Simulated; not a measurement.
Computed results, one entry a study.

```cif
data_si2p4w
_symmetry_space_group_name_H-M 'P 1'
_symmetry_Int_Tables_number 1
_cell_length_a 3.4203
_cell_length_b 3.4203
_cell_length_c 47.9284
_cell_angle_alpha 90.000
_cell_angle_beta 90.000
_cell_angle_gamma 120.000
_cell_volume 485.57
loop_
_atom_site_label
_atom_site_type_symbol
_atom_site_fract_x
_atom_site_fract_y
_atom_site_fract_z
_atom_site_occupancy
P1 P 0.00000 0.00000 0.40164 1
Si2 Si 0.33333 0.66667 0.42337 1
P3 P 0.33333 0.66667 0.47005 1
W4 W 0.00000 0.00000 0.50000 1
P5 P 0.33333 0.66667 0.52995 1
Si6 Si 0.33333 0.66667 0.57663 1
P7 P 0.00000 0.00000 0.59836 1
_calc_subject 'The WSi2P4 monolayer between two gates'
_calc_method 'plane-wave DFT, PBE-D3(BJ), built-in PAW (and 1 further level or step)'
_calc_program 'unnamed code'
_calc_settings_of_one_run 'cutoff 420 eV, 48×48×1 k-mesh, Fermi-Dirac occupations, smearing width 0.02585 eV, 1 layers, stack WSi2P4 monolayer, gates two, alike, added electrons 0, PAW set soft 2, distance from the layer to a gate 4.5 Å'
_calc_cost '11 runs, 22 min in all on 4 threads of Arm Neoverse V2, shared host (the runs of this entry)'
_calc_notes 'The program’s warnings: xc potential rough in thin density. Spin-orbit coupling is left out, which matters for the bands of elements this heavy. The outer anions sit over the metal atoms, one of several polytypes of such layers and not the lowest for every compound.'
_calc_gap_with_uncharged_gates '0.937 eV'
_calc_gate_voltage_at_6x1e13_holes_per_cm2 '-2.59 V'
_calc_fermi_level_shift_at_6x1e13_holes_per_cm2 '-0.62 eV'
_calc_gate_voltage_at_11x1e13_electrons_per_cm2 '+4.15 V'
_calc_fermi_level_shift_at_11x1e13_electrons_per_cm2 '+0.63 eV'
_calc_total_capacitance_near_9x1e13_electrons_per_cm2 '5.01 µF/cm²'
_calc_mean_quantum_capacitance_near_4x1e13_holes_per_cm2 '67 µF/cm²'
```

[Logs are printed without paths, hosts, clocks, repeated set-up lines and the standing remarks that a program may print on its own settings, such as how far it seeks lower states.]

[Hosts, paths, dates, database ids (printed as entryN), source tags and the programs' standing remarks are cut or masked in the printed files.]

[Maps of the electrostatic potential energy from the program leave out the sawtooth potential of an applied field or a dipole correction, so their vacuum need not be flat; planar profiles and work functions include it.]
